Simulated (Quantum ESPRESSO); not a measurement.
**Magnetic starts on NiTe2 monolayer**

Aim: find out whether NiTe2 monolayer keeps magnetic moments.

Method: PBE with U = 4.5 eV on Ni d, ortho-atomic projectors; plane waves, U on orthogonalised atomic orbitals unless named otherwise, collinear spin, no spin–orbit coupling, in Quantum ESPRESSO 7.5.

## 1. Starting point

The cell holds 3 atoms: 1 Ni and 2 Te. Cell: a = 3.861 Å, b = 3.861 Å, c = 17.648 Å, α = 90.0°, β = 90.0°, γ = 120.0°. It derives from NiTe2. one layer cut from the bulk crystal, unrelaxed, 15 A of vacuum. Vacuum lies along c.

## 2. Probe run

One run in the crystal's own cell, under PBE with U = 4.5 eV on Ni d, ortho-atomic projectors, Quantum ESPRESSO with GBRV potentials, shows which elements keep a moment. Transition or f elements with 0.3 μB or more enter the spin model; moments induced on other atoms do not.

pw.in reads:

```
&control
  calculation = 'scf'
  prefix = 'pw'
  outdir = './tmp/'
  pseudo_dir = './pseudo/'
  verbosity = 'low'
/
&system
  ibrav = 0
  nat = 3
  ntyp = 2
  ecutwfc = 45
  ecutrho = 360
  nbnd = 25
  occupations = 'smearing'
  smearing = 'fd'
  degauss = 0.00367493
  nspin = 2
  starting_magnetization(1) = 0.1111
/
&electrons
  conv_thr = 7.5e-09
  electron_maxstep = 120
  mixing_beta = 0.3
  mixing_mode = 'plain'
/
ATOMIC_SPECIES
  Ni 58.6934 Ni.upf
  Te 127.6000 Te.upf
CELL_PARAMETERS angstrom
  3.86099995 0.00000000 0.00000000
  -1.93049998 3.34372404 0.00000000
  0.00000000 0.00000000 17.64850000
ATOMIC_POSITIONS crystal
  Ni 0.00000000 0.00000000 0.50000000
  Te 0.66666667 0.33333333 0.57503500
  Te 0.33333333 0.66666667 0.42496500
K_POINTS automatic
  7 7 1 0 0 0
HUBBARD {ortho-atomic}
U Ni-3d 4.5
```

Run with:

```
OMP_NUM_THREADS=1 mpirun -n 4 pw.x -nk 4 -in pw.in > pw.out
```

The program printed:

```text
Program PWSCF v.7.5 starts
[...]
unit-cell volume          =    1537.5690 (a.u.)^3
     number of atoms/cell      =            3
[...]
number of electrons       =        30.00
     number of Kohn-Sham states=           25
     kinetic-energy cutoff     =      45.0000  Ry
     charge density cutoff     =     360.0000  Ry
     scf convergence threshold =      7.5E-09
[...]
Exchange-correlation= SLA  PW   PBE  PBE
[...]
Hubbard projectors: ortho-atomic
     Hubbard parameters of DFT+U (Dudarev formulation) in eV:
[...]
atomic species   magnetization
[...]
12 Sym. Ops., with inversion, found
[...]
number of k points=     8  Fermi-Dirac smearing, width (Ry)=  0.0037
[...]
Number of occupied Hubbard levels =    8.0000
     Atomic wfc used for Hubbard projectors are orthogonalized
[...]
iteration #  1     ecut=    45.00 Ry     beta= 0.30
[...]
Number of occupied Hubbard levels =    2.0875
     total energy              =    -380.99709936 Ry
     estimated scf accuracy    <      41.92857822 Ry
     total magnetization       =     1.61 Bohr mag/cell
     absolute magnetization    =     1.67 Bohr mag/cell
     iteration #  2     ecut=    45.00 Ry     beta= 0.30
[...]
total energy              =    -395.52601485 Ry
     estimated scf accuracy    <      26.70796969 Ry
     total magnetization       =     0.04 Bohr mag/cell
     absolute magnetization    =     0.16 Bohr mag/cell
     iteration #  3     ecut=    45.00 Ry     beta= 0.30
[...]
total energy              =    -395.05438980 Ry
     estimated scf accuracy    <       7.11388674 Ry
     total magnetization       =     0.10 Bohr mag/cell
     absolute magnetization    =     0.12 Bohr mag/cell
[...]
total energy              =    -396.14134011 Ry
[...]
iteration # 22     ecut=    45.00 Ry     beta= 0.30
[...]
total energy              =    -396.14134120 Ry
     estimated scf accuracy    <       0.00000009 Ry
     total magnetization       =     0.02 Bohr mag/cell
     absolute magnetization    =     0.06 Bohr mag/cell
     iteration # 23     ecut=    45.00 Ry     beta= 0.30
[...]
Magnetic moment per site  (integrated on atomic sphere of radius R)
     atom   1 (R=0.277)  charge= 16.9826  magn=  0.0394
     atom   2 (R=0.277)  charge=  2.8027  magn= -0.0041
     atom   3 (R=0.277)  charge=  2.8027  magn= -0.0041
     End of self-consistent calculation
     =================== HUBBARD OCCUPATIONS ===================
     ------------------------ ATOM    1 ------------------------
     Tr[ns(  1)] (up, down, total) =   4.42085  4.38126  8.80211
     Atomic magnetic moment for atom   1 =   0.03959
     SPIN  1
     eigenvalues:
       0.756  0.756  0.969  0.970  0.970
     eigenvectors (columns):
       0.000 -0.000 -1.000 -0.000 -0.000
       0.796  0.069 -0.000  0.285  0.529
[...]
occupation matrix ns (before diag.):
[...]
SPIN  2
     eigenvalues:
[...]
eigenvectors (columns):
[...]
occupation matrix ns (before diag.):
[...]
-0.000  0.000  0.112  0.886  0.000
      -0.000  0.112 -0.000  0.000  0.886
     Number of occupied Hubbard levels =    8.8021
 ------ SPIN UP ------------
          k = 0.0000 0.0000 0.0000 (  7901 PWs)   bands (ev):
  -102.9777 -63.4339 -63.4339 -63.3613 -13.4514 -11.4266  -5.2132  -4.3724
    -4.3724  -3.5445  -3.5445  -2.7872  -0.8977  -0.0560  -0.0560   1.0203
     1.0203   3.4086   3.7029   4.3198   4.5200   5.7687   5.8496   5.8496
     6.3214
          k = 0.0000 0.1650 0.0000 (  7839 PWs)   bands (ev):
[...]
6.9618
          k = 0.0000 0.3299 0.0000 (  7838 PWs)   bands (ev):
[...]
7.7316
[...]
------ SPIN DOWN ----------
[...]
k = 0.1429 0.5774 0.0000 (  7846 PWs)   bands (ev):
[...]
8.0423
          k = 0.2857 0.4949 0.0000 (  7854 PWs)   bands (ev):
[...]
-4.7220  -3.7090  -3.4409  -3.3537  -3.1805  -2.7363  -2.2599  -0.1901
     0.3890   4.4088   5.3511   6.6414   6.7839   7.0919   7.1904   7.7496
     7.8863
     the Fermi energy is    -0.2546 ev
!    total energy              =    -396.14134182 Ry
     estimated scf accuracy    <          2.2E-09 Ry
     smearing contrib. (-TS)   =      -0.00070589 Ry
     internal energy E=F+TS    =    -396.14063593 Ry
     The total energy is F=E-TS. E is the sum of the following terms:
     one-electron contribution =   -1193.32745700 Ry
     hartree contribution      =     599.35370071 Ry
     xc contribution           =     -64.48668460 Ry
     ewald contribution        =     262.16523336 Ry
     Hubbard energy            =       0.15457160 Ry
     total magnetization       =     0.02 Bohr mag/cell
     absolute magnetization    =     0.06 Bohr mag/cell
     convergence has been achieved in  23 iterations
=------------------------------------------------------------------------------=
   JOB DONE.
=------------------------------------------------------------------------------=
```

It took 42 s on 4 MPI ranks of Arm Neoverse V2, shared host; peak memory 1.2 GiB.

No atom keeps a moment above 0.05 μB.

The run ends non-magnetic; no element reaches 0.3 μB.

## 3. Parallel start

The parallel start is run again with a narrower occupation width, which is kinder to small moments.

Edit pw.in of step 2 so:

```diff
@@ -16,3 +16,3 @@
   smearing = 'fd'
-  degauss = 0.00367493
+  degauss = 0.00293995
   nspin = 2
```

The program printed:

```text
[banner, memory and clock lines left out]
Program PWSCF v.7.5 starts
[...]
unit-cell volume          =    1537.5690 (a.u.)^3
     number of atoms/cell      =            3
[...]
number of electrons       =        30.00
     number of Kohn-Sham states=           25
     kinetic-energy cutoff     =      45.0000  Ry
     charge density cutoff     =     360.0000  Ry
     scf convergence threshold =      7.5E-09
[...]
Exchange-correlation= SLA  PW   PBE  PBE
[...]
Hubbard projectors: ortho-atomic
     Hubbard parameters of DFT+U (Dudarev formulation) in eV:
[...]
atomic species   magnetization
[...]
12 Sym. Ops., with inversion, found
[...]
number of k points=     8  Fermi-Dirac smearing, width (Ry)=  0.0029
[...]
Number of occupied Hubbard levels =    8.0000
     Atomic wfc used for Hubbard projectors are orthogonalized
[...]
iteration #  1     ecut=    45.00 Ry     beta= 0.30
[...]
Number of occupied Hubbard levels =    2.0879
     total energy              =    -381.00121428 Ry
     estimated scf accuracy    <      41.91858980 Ry
     total magnetization       =     1.62 Bohr mag/cell
     absolute magnetization    =     1.68 Bohr mag/cell
     iteration #  2     ecut=    45.00 Ry     beta= 0.30
[...]
total energy              =    -395.52580585 Ry
     estimated scf accuracy    <      26.69892009 Ry
     total magnetization       =     0.04 Bohr mag/cell
     absolute magnetization    =     0.16 Bohr mag/cell
     iteration #  3     ecut=    45.00 Ry     beta= 0.30
[...]
total energy              =    -395.05303294 Ry
     estimated scf accuracy    <       7.11432319 Ry
     total magnetization       =     0.09 Bohr mag/cell
     absolute magnetization    =     0.12 Bohr mag/cell
[...]
total energy              =    -396.14122300 Ry
[...]
iteration # 21     ecut=    45.00 Ry     beta= 0.30
[...]
total energy              =    -396.14122308 Ry
     estimated scf accuracy    <       0.00000002 Ry
     total magnetization       =     0.06 Bohr mag/cell
     absolute magnetization    =     0.15 Bohr mag/cell
     iteration # 22     ecut=    45.00 Ry     beta= 0.30
[...]
Magnetic moment per site  (integrated on atomic sphere of radius R)
     atom   1 (R=0.277)  charge= 16.9820  magn=  0.0997
     atom   2 (R=0.277)  charge=  2.8028  magn= -0.0102
     atom   3 (R=0.277)  charge=  2.8028  magn= -0.0102
     End of self-consistent calculation
     =================== HUBBARD OCCUPATIONS ===================
     ------------------------ ATOM    1 ------------------------
     Tr[ns(  1)] (up, down, total) =   4.45056  4.35039  8.80095
     Atomic magnetic moment for atom   1 =   0.10017
     SPIN  1
     eigenvalues:
       0.771  0.771  0.969  0.970  0.970
     eigenvectors (columns):
       0.000 -0.000 -1.000 -0.000 -0.000
       0.794  0.071 -0.000  0.285  0.532
[...]
occupation matrix ns (before diag.):
[...]
SPIN  2
     eigenvalues:
[...]
eigenvectors (columns):
[...]
occupation matrix ns (before diag.):
[...]
-0.000  0.000  0.119  0.881  0.000
      -0.000  0.119 -0.000  0.000  0.881
     Number of occupied Hubbard levels =    8.8010
 ------ SPIN UP ------------
          k = 0.0000 0.0000 0.0000 (  7901 PWs)   bands (ev):
  -103.0273 -63.4816 -63.4816 -63.4102 -13.4495 -11.4238  -5.2211  -4.4195
    -4.4195  -3.6129  -3.6129  -2.8067  -0.8938  -0.0530  -0.0530   0.9900
     0.9900   3.4096   3.7031   4.3202   4.5200   5.7647   5.8475   5.8475
     6.3224
          k = 0.0000 0.1650 0.0000 (  7839 PWs)   bands (ev):
[...]
6.9591
          k = 0.0000 0.3299 0.0000 (  7838 PWs)   bands (ev):
[...]
7.7308
[...]
------ SPIN DOWN ----------
[...]
k = 0.1429 0.5774 0.0000 (  7846 PWs)   bands (ev):
[...]
8.0420
          k = 0.2857 0.4949 0.0000 (  7854 PWs)   bands (ev):
[...]
-4.7126  -3.6873  -3.4043  -3.3133  -3.1586  -2.7132  -2.2461  -0.1554
     0.4175   4.4085   5.3515   6.6425   6.7838   7.0926   7.1883   7.7476
     7.8862
     the Fermi energy is    -0.2587 ev
!    total energy              =    -396.14122313 Ry
     estimated scf accuracy    <          5.6E-09 Ry
     smearing contrib. (-TS)   =      -0.00039585 Ry
     internal energy E=F+TS    =    -396.14082727 Ry
     The total energy is F=E-TS. E is the sum of the following terms:
     one-electron contribution =   -1193.31661827 Ry
     hartree contribution      =     599.34291401 Ry
     xc contribution           =     -64.48665460 Ry
     ewald contribution        =     262.16523336 Ry
     Hubbard energy            =       0.15429822 Ry
     total magnetization       =     0.06 Bohr mag/cell
     absolute magnetization    =     0.15 Bohr mag/cell
     convergence has been achieved in  22 iterations
```

Run time: 39 s. Hardware: 4 MPI ranks; peak memory 1.2 GiB; 2.6 min of CPU time.

Spin moment in the sphere by atom:

```
atom  spin moment in the sphere (μB)
 Ni1                          0.0997
 Te2                         -0.0102
 Te3                         -0.0102
```

The run ends weakly magnetic.

## 4. Compensated q=(0,1/2,0) +− start

Some crystals lose a parallel moment but keep an opposed one, so this pattern is tried.

pw.in reads:

```
&control
  calculation = 'scf'
  prefix = 'pw'
  outdir = './tmp/'
  pseudo_dir = './pseudo/'
  verbosity = 'low'
/
&system
  ibrav = 0
  nat = 6
  ntyp = 3
  ecutwfc = 45
  ecutrho = 360
  nbnd = 42
  occupations = 'smearing'
  smearing = 'fd'
  degauss = 0.00293995
  nspin = 2
  starting_magnetization(1) = 0.1111
  starting_magnetization(2) = -0.1111
/
&electrons
  conv_thr = 1.5e-08
  electron_maxstep = 120
  mixing_beta = 0.3
  mixing_mode = 'plain'
/
ATOMIC_SPECIES
  Ni1 58.6934 Ni.upf
  Ni2 58.6934 Ni.upf
  Te 127.6000 Te.upf
CELL_PARAMETERS angstrom
  3.86099995 0.00000000 0.00000000
  -3.86099995 6.68744808 0.00000000
  0.00000000 0.00000000 17.64850000
ATOMIC_POSITIONS crystal
  Ni1 0.00000000 0.00000000 0.50000000
  Ni2 0.00000000 0.50000000 0.50000000
  Te 0.66666667 0.16666667 0.57503500
  Te 0.66666667 0.66666667 0.57503500
  Te 0.33333333 0.33333333 0.42496500
  Te 0.33333333 0.83333333 0.42496500
K_POINTS automatic
  8 4 1 0 0 0
HUBBARD {ortho-atomic}
U Ni1-3d 4.5
U Ni2-3d 4.5
```

The program printed:

```text
[banner, memory and clock lines left out]
Program PWSCF v.7.5 starts
[...]
unit-cell volume          =    3075.1381 (a.u.)^3
     number of atoms/cell      =            6
[...]
number of electrons       =        60.00
     number of Kohn-Sham states=           42
     kinetic-energy cutoff     =      45.0000  Ry
     charge density cutoff     =     360.0000  Ry
[...]
The total energy is F=E-TS. E is the sum of the following terms:
     one-electron contribution =   -2386.78101306 Ry
     hartree contribution      =    1198.83298689 Ry
     xc contribution           =    -128.97469333 Ry
     ewald contribution        =     524.33046673 Ry
     Hubbard energy            =       0.30914283 Ry
     total magnetization       =     0.00 Bohr mag/cell
     absolute magnetization    =     0.00 Bohr mag/cell
     convergence has been achieved in  30 iterations
[key lines of the parts left out:]
!    total energy              =    -792.28408057 Ry
the Fermi energy is    -0.3133 ev
```

It took 4.4 min on 4 MPI ranks; peak memory 2.5 GiB.

No atom keeps a moment above 0.05 μB.

The run ends non-magnetic.

## 5. Outcome

| Property | Result |
| --- | --- |
| start “parallel +” | weakly magnetic, largest moment 0.1 μB, 3.5 meV an atom |
| start “compensated q=(0,1/2,0) +−” | non-magnetic, largest moment 0.001 μB, 0.0 meV an atom |

What this shows: NiTe2 monolayer kept no moment of 0.3 μB in the first parallel run. Of the further starts the lowest ends non-magnetic. Moments of this size hang on the mesh and the occupation width. Energies are taken at zero occupation width, and those of different cells carry their own mesh errors.

[Logs and program files are shortened in this print: banners, set-up blocks, solver, clock and traceback lines can be left out without a mark of their own.]

[Logs are printed without paths, hosts, clocks, repeated set-up lines and the standing remarks that a program may print on its own settings, such as how far it seeks lower states.]

[Hosts, paths, dates, database ids (printed as entryN), source tags and the programs' standing remarks are cut or masked in the printed files.]

[Where a cell is said to come from a database of computed structures, the database is the Materials Project.]
